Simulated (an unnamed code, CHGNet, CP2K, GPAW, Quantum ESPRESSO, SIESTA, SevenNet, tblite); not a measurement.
## SIESTA on random cubic perovskite-type alloy of BaTiO3 and PbTiO3 (40 atoms): settings against a plane-wave reference

Aim: run random cubic perovskite-type alloy of BaTiO3 and PbTiO3 (40 atoms) in SIESTA and see how near its forces come to a plane-wave reference.

Program: SIESTA 5.4.2. Level of theory: the method is named at each step. Results are calculated unless marked as measured.

### Step 1. The starting structure

The cell holds 40 atoms: 4 Pb, 8 Ti, 24 O and 4 Ba. Cell: a = 7.970 Å, b = 7.970 Å, c = 7.970 Å, α = 90.0°, β = 90.0°, γ = 90.0°. It derives from BaTiO3 (cubic perovskite-type), repeated 2×2×2. Cubic perovskite-type BaTiO3, 2 x 2 x 2 conventional cells, 4 of 8 Ba sites given to Pb at random (x = 0.500), lattice by Vegard's rule (cell 3.985, 3.985, 3.985, 90, 90, 90); not relaxed, displaced by a Gaussian of 0.02 Å. Then every atom was moved at random, 0.03 Å r.m.s. a Cartesian component.

The yardstick, on the same geometry:

- method: Kohn-Sham DFT, PBE, SSSP efficiency 1.3.0 pseudopotentials, plane waves (Quantum ESPRESSO 7.5); sssp-pbe-1.3.0-efficiency, cutoffs 60/480 Ry, Γ point
- r.m.s. force component: 0.523 eV/Å
- longest force: 2.239 eV/Å
- pressure: 3.402 GPa
- gap (highest filled to lowest empty level): 1.424 eV
- time: 2.6 min on 2 MPI ranks of Arm Neoverse V2, shared host
- CPU time: 5.2 min

### Step 2. PBE, DZP, shift 0.01 Ry, mesh 500 Ry

Method: Kohn-Sham DFT, PBE, PseudoDojo 0.4.1 norm-conserving pseudopotentials (converted to PSML), numerical atomic orbitals (DZP), diagonalisation.

The .psml files are PseudoDojo norm-conserving potentials that we converted to this format, checked against plane waves on the same files for H, C, O, Si, Ge and Ca alone.

Contents of input.fdf:

```
SystemLabel cell
NumberOfAtoms 40
NumberOfSpecies 4
%block ChemicalSpeciesLabel
  1 82 Pb
  2 22 Ti
  3 8 O
  4 56 Ba
%endblock ChemicalSpeciesLabel
LatticeConstant 1.0 Ang
%block LatticeVectors
  7.97000 0.00000 0.00000
  0.00000 7.97000 0.00000
  0.00000 0.00000 7.97000
%endblock LatticeVectors
PAO.BasisSize DZP
PAO.EnergyShift 0.01 Ry
XC.Functional GGA
XC.Authors PBE
MeshCutoff 500 Ry
%block kgrid_Monkhorst_Pack
  1 0 0 0.0
  0 1 0 0.0
  0 0 1 0.0
%endblock kgrid_Monkhorst_Pack
SolutionMethod diagon
OccupationFunction FD
ElectronicTemperature 580 K
SCF.Mixer.Method Pulay
SCF.Mixer.Weight 0.15
SCF.Mixer.History 8
SCF.Mix Hamiltonian
MaxSCFIterations 300
SCF.DM.Tolerance 1e-04
SCF.H.Tolerance 1.0e-3 eV
WriteForces T
Write.HirshfeldPop T
Write.VoronoiPop T
Write.DM F
Write.H F
XML.Write F
AtomicCoordinatesFormat Fractional
%block AtomicCoordinatesAndAtomicSpecies
  0.99432 0.99781 0.00549 1
  0.26314 0.24990 0.25064 2
  0.25613 0.25370 0.99204 3
  0.00210 0.24291 0.25572 3
  0.25448 0.00539 0.25688 3
  0.99299 0.99169 0.50889 1
  0.24573 0.24891 0.74954 2
  0.25321 0.24156 0.50303 3
  0.99630 0.24468 0.74413 3
  0.25259 0.98917 0.75009 3
  0.00045 0.50223 0.99963 4
  0.24658 0.74452 0.24683 2
  0.25182 0.75171 0.99592 3
  0.99625 0.74958 0.24756 3
  0.25367 0.50309 0.25076 3
  0.99603 0.50200 0.49913 1
  0.23788 0.74598 0.74545 2
  0.25870 0.74152 0.49872 3
  0.99511 0.74786 0.75195 3
  0.23996 0.49517 0.74551 3
  0.50126 0.99574 0.00168 1
  0.76004 0.24196 0.24193 2
  0.75933 0.25326 0.00116 3
  0.49538 0.24786 0.24453 3
  0.75447 0.99842 0.24873 3
  0.50240 0.00079 0.49992 4
  0.75547 0.24707 0.74861 2
  0.74985 0.24775 0.50664 3
  0.49162 0.24321 0.74306 3
  0.76037 0.99538 0.75922 3
  0.49584 0.49812 0.99670 4
  0.74933 0.74068 0.25637 2
  0.75444 0.74860 0.99630 3
  0.50128 0.74619 0.25313 3
  0.74722 0.49717 0.24334 3
  0.49596 0.49904 0.49611 4
  0.74876 0.74597 0.74409 2
  0.75772 0.75586 0.50193 3
  0.49706 0.74862 0.74667 3
  0.74422 0.49884 0.75612 3
%endblock AtomicCoordinatesAndAtomicSpecies
```

The run is started by

```bash
> OMP_NUM_THREADS=1 mpirun -np 2 siesta < input.fdf > output.txt
```

Log:

```text
Version         : 5.4.2
reinit: System Name:
reinit: System Label: cell
initatom: Reading input for the pseudopotentials and atomic orbitals ----------
Species number:   1 Atomic number:   82 Label: Pb
Species number:   2 Atomic number:   22 Label: Ti
Species number:   3 Atomic number:    8 Label: O
Species number:   4 Atomic number:   56 Label: Ba
Ground state valence configuration (from tables):   6s02  6p02  6d00  5f00
Ground state valence configuration (from tables):   4s02  4p00  3d02  4f00
Ground state valence configuration (from tables):   2s02  2p04  3d00  4f00
Ground state valence configuration (from tables):   6s02  6p00  5d00  4f00
---- Processing specs for species: Pb
GGA--PBE XC_GGA_X_PBE--XC_GGA_C_PBE pb
Semicore shell(s) with 10 electrons included in the valence for Pb
---- Processing specs for species: Ti
GGA--PBE XC_GGA_X_PBE--XC_GGA_C_PBE pb
Semicore shell(s) with  8 electrons included in the valence for Ti
---- Processing specs for species: O
GGA--PBE XC_GGA_X_PBE--XC_GGA_C_PBE pb
---- Processing specs for species: Ba
GGA--PBE XC_GGA_X_PBE--XC_GGA_C_PBE pb
Semicore shell(s) with  8 electrons included in the valence for Ba
Semicore shell(s): 5d
Fallback to non-perturbative polarization scheme for Pb
Please see the manual if this is not desired in principle
Semicore shell(s): 3s 3p
Fallback to non-perturbative polarization scheme for Ti
Please see the manual if this is not desired in principle
Semicore shell(s): 5s 5p
Fallback to non-perturbative polarization scheme for Ba
Please see the manual if this is not desired in principle
Pb pseudopotential only contains V_ls up to l=2 -- lmxkb reset.
Ti pseudopotential only contains V_ls up to l=2 -- lmxkb reset.
O pseudopotential only contains V_ls up to l=2 -- lmxkb reset.
Using PAO.SplitTailNorm
%block ChemicalSpeciesLabel
    1   82 Pb                      # Species index, atomic number, species label
    2   22 Ti                      # Species index, atomic number, species label
[... lines left out ...]
Total number of electrons:   336.000000
[... lines left out ...]
        0.000000    0.000000    7.970000
outcell: Cell vector modules (Ang)   :    7.970000    7.970000    7.970000
outcell: Cell angles (23,13,12) (deg):     90.0000     90.0000     90.0000
outcell: Cell volume (Ang**3)        :    506.2616
Gamma-point calculation with interaction between periodic images
Gamma-point calculation with interaction between periodic images
Some features might not work optimally:
Some features might not work optimally:
e.g. DM initialization from atomic data
e.g. DM initialization from atomic data
new_DM -- step:     1
Initializing Density Matrix...
Attempting to read DM from file... Failed...
DM filled with atomic data:
InitMesh: MESH = 108 x 108 x 108 = 1259712
InitMesh: Mesh cutoff (required, used) =   500.000   507.496 Ry
stepf: Fermi-Dirac step function
        iscf     Eharris(eV)        E_KS(eV)     FreeEng(eV)     dDmax    Ef(eV) dHmax(eV)
   scf:    1   -34078.450251   -34354.227450   -34354.227450  1.249576 -4.374444 15.895578
   scf:    2   -34487.578677   -34428.533957   -34428.533957  0.177498 -5.518030  9.503409
   scf:    3   -34423.845053   -34455.061712   -34455.092528  0.266708 -6.213787  5.205618
[...]
scf:   14   -34463.695915   -34463.695915   -34463.695935  0.000160 -6.135332  0.000921
   scf:   15   -34463.695915   -34463.695915   -34463.695935  0.000075 -6.135298  0.000427
SCF Convergence by DM+H criterion
max |DM_out - DM_in|         :     0.0000750334
max |H_out - H_in|      (eV) :     0.0004272822
SCF cycle converged after 15 iterations
Using DM_out to compute the final energy and forces
siesta: E_KS(eV) =           -34463.6959
siesta: E_KS - E_eggbox =    -34463.6959
siesta: Atomic forces (eV/Ang):
     1    0.096139   -0.215501   -0.095727
     2   -0.280083   -2.100135   -0.077977
     3   -0.627638   -0.162366    0.649978
[...]
39    1.091936   -0.120425    0.175441
    40    0.246637   -0.088733    0.002213
----------------------------------------
   Tot   -0.062003    0.058551   -0.041500
----------------------------------------
   Max    2.316528
   Res    0.594711    sqrt( Sum f_i^2 / 3N )
----------------------------------------
   Max    2.316528    constrained
Stress tensor Voigt[x,y,z,yz,xz,xy] (kbar):      -34.01      -29.84      -39.15       -0.19        0.35       -1.91
(Free)E + p*V (eV/cell)   -34452.8460
Target enthalpy (eV/cell)   -34463.6959
siesta: Program's energy decomposition (eV):
siesta: Ebs     =     -7092.323127
siesta: Eions   =     47592.697015
siesta: Ena     =      6345.921656
siesta: Ekin    =     16749.566945
siesta: Enl     =     -2707.218973
siesta: DEna    =       259.867411
siesta: DUscf   =        22.493063
siesta: Ex      =     -7036.254265
siesta: Ec      =      -505.374737
siesta: Exc     =     -7541.629002
siesta: Eharris =    -34463.695915
siesta: Etot    =    -34463.695915
siesta: FreeEng =    -34463.695935
siesta: Final energy (eV):
siesta:  Band Struct. =   -7092.323127
siesta:       Kinetic =   16749.566945
siesta:       Hartree =    7099.224846
siesta:         Exch. =   -7036.254265
siesta:         Corr. =    -505.374737
siesta:   Exch.-corr. =   -7541.629002
siesta:  Ion-electron =  -31050.785730
siesta:       Ion-ion =  -19720.072974
siesta:         Total =  -34463.695915
siesta:         Fermi =      -6.135298
siesta: Stress tensor (static) (eV/Ang**3):
siesta:    -0.021229   -0.001192    0.000217
siesta:    -0.001192   -0.018627   -0.000117
siesta:     0.000217   -0.000117   -0.024438
siesta: Cell volume =        506.261573 Ang**3
siesta: Pressure (static):
siesta:                Solid            Molecule  Units
siesta:           0.00023342         -0.00008396  Ry/Bohr**3
siesta:           0.02143138         -0.00770858  eV/Ang**3
siesta:          34.33686244        -12.35050553  kBar
    Orbital volume contribution        =          23.470386 eV
    (Free)E + p_basis*V_orbitals       =      -34440.225549 eV
    (Free)Eharris+ p_basis*V_orbitals  =      -34440.225549 eV
Hirshfeld Atomic Populations:
Atom #   charge [q] valence [e]  Species
     1     0.564111   13.435889  Pb
     2     0.437360   11.562640  Ti
     3    -0.309942    6.309942  O
     4    -0.295514    6.295514  O
     5    -0.306299    6.306299  O
     6     0.565980   13.434020  Pb
     7     0.434571   11.565429  Ti
[...]
11     0.324489    9.675511  Ba
    12     0.445087   11.554913  Ti
[...]
16     0.612873   13.387127  Pb
[...]
26     0.313443    9.686557  Ba
[...]
31     0.373074    9.626926  Ba
[...]
--------------------
 Total    -0.000012
Voronoi Atomic Populations:
Atom #   charge [q] valence [e]  Species
[...]
16     0.622881   13.377119  Pb
[...]
21     0.622641   13.377359  Pb
[...]
31     0.369184    9.630816  Ba
    32     0.548641   11.451359  Ti
[...]
36     0.373371    9.626629  Ba
    37     0.545148   11.454852  Ti
[...]
39    -0.366651    6.366651  O
    40    -0.340971    6.340971  O
--------------------
 Total    -0.000012
```

Banners, paths, timers and routine set-up lines are dropped from the logs unmarked, and long logs keep their key lines alone; longer cuts are marked.

Numbers from this run, and their distance from the reference:

* r.m.s. force component: 0.5947 eV/Å
* r.m.s. difference of force components: 92.29 meV/Å
* longest difference of force vectors: 499.1 meV/Å
* force difference over r.m.s. force: 17.65 %
* slope of forces against the reference's: 1.131
* correlation of force components: 0.9946
* gap (highest filled to lowest empty level): 1.256 eV
* gap difference: -0.1671 eV
* pressure: 3.434 GPa
* pressure difference: 0.032 GPa

Length of the force difference by element (eV/Å):

| element | atoms | mean | most |
| --- | --- | --- | --- |
| Ba | 4 | 0.093 | 0.11 |
| O | 24 | 0.089 | 0.14 |
| Pb | 4 | 0.041 | 0.056 |
| Ti | 8 | 0.28 | 0.50 |

Levels nearest the highest filled one (eV from it): -0.75, -0.63, -0.55, -0.51, -0.49, -0.25, -0.16, -0.13, -0.12, -0.06, -0.02, 0.00, 1.26, 1.29, 1.33, 1.35, 1.39, 1.42, 2.84, 2.88, 2.92, 2.94, 2.97, 2.98.

The surroundings of Ba31, picked at random, nearest first, numbered as they follow in the input and with coordinates relative to it.

| atom | x | y | z | distance (Å) | Hirshfeld charge (e) | Fx | Fy | Fz (eV/Å) |
| --- | --- | --- | --- | --- | --- | --- | --- | --- |
| Ba31 | 0.00 | 0.00 | 0.00 | 0.00 | 0.37 | 0.42 | 0.22 | -0.34 |
| O3 | -1.91 | -1.95 | -0.04 | 2.73 | -0.31 | -0.63 | -0.16 | 0.65 |
| O40 | 1.98 | 0.01 | -1.92 | 2.76 | -0.30 | 0.25 | -0.09 | 0.00 |
| O15 | -1.93 | 0.04 | 2.02 | 2.80 | -0.30 | -0.49 | 0.21 | 0.04 |
| O13 | -1.94 | 2.02 | -0.01 | 2.80 | -0.30 | 0.40 | -0.22 | 1.21 |
| O35 | 2.00 | -0.01 | 1.97 | 2.81 | -0.30 | -0.14 | 0.70 | 0.58 |
| O24 | 0.00 | -1.99 | 1.98 | 2.81 | -0.29 | 0.07 | 0.32 | 0.27 |
| O39 | 0.01 | 2.00 | -1.99 | 2.82 | -0.32 | 1.09 | -0.12 | 0.18 |
| O34 | 0.04 | 1.98 | 2.04 | 2.84 | -0.31 | 0.46 | 0.46 | -0.21 |
| O20 | -2.04 | -0.02 | -2.00 | 2.86 | -0.31 | 0.12 | 0.13 | 0.06 |
| O29 | -0.03 | -2.03 | -2.02 | 2.87 | -0.32 | 0.45 | -0.07 | 0.34 |
| O23 | 2.10 | -1.95 | 0.04 | 2.87 | -0.29 | -0.61 | 0.09 | 0.74 |
| O33 | 2.06 | 2.00 | 0.00 | 2.87 | -0.31 | 0.14 | 0.55 | 0.80 |

Forces lie 18 % from the reference's.

The difference per atom is largest on Ti (0.28 eV/Å on average, against 0.093 on Ba).

### Step 3. PBE, SZP, shift 0.01 Ry, mesh 500 Ry

Method: Kohn-Sham DFT, PBE, PseudoDojo 0.4.1 norm-conserving pseudopotentials (converted to PSML), numerical atomic orbitals (SZP), diagonalisation.

Changes to input.fdf since step 2:

```diff
@@ -15,3 +15,3 @@
 %endblock LatticeVectors
-PAO.BasisSize DZP
+PAO.BasisSize SZP
 PAO.EnergyShift 0.01 Ry
```

The run is started by

```bash
> OMP_NUM_THREADS=1 siesta < input.fdf > output.txt
```

Log:

```text
Version         : 5.4.2
reinit: System Name:
reinit: System Label: cell
initatom: Reading input for the pseudopotentials and atomic orbitals ----------
Species number:   1 Atomic number:   82 Label: Pb
Species number:   2 Atomic number:   22 Label: Ti
Species number:   3 Atomic number:    8 Label: O
Species number:   4 Atomic number:   56 Label: Ba
[... lines left out ...]
SCF Convergence by DM+H criterion
[... lines left out ...]
SCF cycle converged after 26 iterations
[... lines left out ...]
   Max    2.463614
[... lines left out ...]
   Max    2.463614    constrained
Stress tensor Voigt[x,y,z,yz,xz,xy] (kbar):      -60.81      -57.00      -65.55       -0.07        0.25       -2.53
[... lines left out ...]
siesta: FreeEng =    -34454.999070
[... lines left out ...]
siesta:         Fermi =      -5.779825
[... lines left out ...]
siesta:          61.11735944          9.45484724  kBar
[... lines left out ...]
     4    -0.298404    6.298404  O
     5    -0.308258    6.308258  O
     6     0.551758   13.448242  Pb
     7     0.426171   11.573829  Ti
[...]
11     0.389946    9.610054  Ba
    12     0.434316   11.565684  Ti
[...]
16     0.585227   13.414773  Pb
[...]
26     0.378784    9.621216  Ba
[...]
31     0.431331    9.568669  Ba
[...]
--------------------
 Total    -0.000015
Voronoi Atomic Populations:
Atom #   charge [q] valence [e]  Species
[...]
16     0.575463   13.424537  Pb
[...]
21     0.574799   13.425201  Pb
[...]
31     0.370278    9.629722  Ba
    32     0.504533   11.495467  Ti
[...]
36     0.375131    9.624869  Ba
    37     0.502480   11.497520  Ti
[...]
39    -0.335107    6.335107  O
    40    -0.311865    6.311865  O
--------------------
 Total    -0.000015
```

Compared with the plane-wave run:

| Item | Value |
| --- | --- |
| r.m.s. force component | 0.6425 eV/Å |
| r.m.s. difference of force components | 151.3 meV/Å |
| longest difference of force vectors | 733.1 meV/Å |
| force difference over r.m.s. force | 28.93 % |
| slope of forces against the reference's | 1.213 |
| correlation of force components | 0.9872 |
| gap (highest filled to lowest empty level) | 1.123 eV |
| gap difference | -0.3006 eV |
| pressure | 6.112 GPa |
| pressure difference | 2.71 GPa |

This is a coarse setting, run to see what it loses.

Against the first run (18 %), the force difference from the reference is 29 % (26 SCF steps against 15), with 408 basis functions against 572: the smaller basis costs accuracy.

### Step 4. PBE, SZ, shift 0.02 Ry, mesh 500 Ry

Method: Kohn-Sham DFT, PBE, PseudoDojo 0.4.1 norm-conserving pseudopotentials (converted to PSML), numerical atomic orbitals (SZ), diagonalisation.

Changes to input.fdf since step 3:

```diff
@@ -15,4 +15,4 @@
 %endblock LatticeVectors
-PAO.BasisSize SZP
-PAO.EnergyShift 0.01 Ry
+PAO.BasisSize SZ
+PAO.EnergyShift 0.02 Ry
 XC.Functional GGA
```

Log:

```text
Version         : 5.4.2
reinit: System Name:
reinit: System Label: cell
initatom: Reading input for the pseudopotentials and atomic orbitals ----------
Species number:   1 Atomic number:   82 Label: Pb
Species number:   2 Atomic number:   22 Label: Ti
Species number:   3 Atomic number:    8 Label: O
Species number:   4 Atomic number:   56 Label: Ba
[... lines left out ...]
SCF Convergence by DM+H criterion
[... lines left out ...]
SCF cycle converged after 24 iterations
[... lines left out ...]
   Max    3.928393
[... lines left out ...]
   Max    3.928393    constrained
Stress tensor Voigt[x,y,z,yz,xz,xy] (kbar):      174.64      181.33      166.96       -0.23       -0.07       -3.60
[... lines left out ...]
siesta: FreeEng =    -34367.742801
[... lines left out ...]
siesta:         Fermi =      -2.916989
[... lines left out ...]
siesta:        -174.30975148       -224.92492944  kBar
[... lines left out ...]
     4    -0.314925    6.314925  O
     5    -0.323647    6.323647  O
     6     0.483361   13.516639  Pb
     7     0.463983   11.536017  Ti
[...]
11     0.613616    9.386384  Ba
    12     0.470583   11.529417  Ti
[...]
16     0.488155   13.511845  Pb
[...]
26     0.600117    9.399883  Ba
[...]
31     0.651561    9.348439  Ba
[...]
--------------------
 Total    -0.000007
Voronoi Atomic Populations:
Atom #   charge [q] valence [e]  Species
[...]
16     0.393028   13.606972  Pb
[...]
21     0.401146   13.598854  Pb
[...]
31     0.384077    9.615923  Ba
    32     0.416180   11.583820  Ti
[...]
36     0.389035    9.610965  Ba
    37     0.412792   11.587208  Ti
[...]
39    -0.280553    6.280553  O
    40    -0.261230    6.261230  O
--------------------
 Total    -0.000007
```

Against the reference:

* r.m.s. force component: 0.8792 eV/Å
* r.m.s. difference of force components: 518.7 meV/Å
* longest difference of force vectors: 2705 meV/Å
* force difference over r.m.s. force: 99.18 %
* slope of forces against the reference's: 1.421
* correlation of force components: 0.8454
* gap (highest filled to lowest empty level): 0.9406 eV
* gap difference: -0.483 eV
* pressure: -17.43 GPa
* pressure difference: -20.83 GPa

This is a coarse setting, run to see what it loses.

Against the first run (18 %), the force difference from the reference is 99 % (24 SCF steps against 15).

The difference per atom is largest on Ti (1.5 eV/Å on average, against 0.60 on O).

[end of part 1 of 2]

[Also dropped from logs without a mark: logging warnings of Python, and SIESTA's first energy breakdown and zero terms.]

[Logs are printed without paths, hosts, clocks, repeated set-up lines and the standing remarks that a program may print on its own settings, such as how far it seeks lower states.]

[Hosts, paths, dates, database ids (printed as entryN), source tags and the programs' standing remarks are cut or masked in the printed files.]
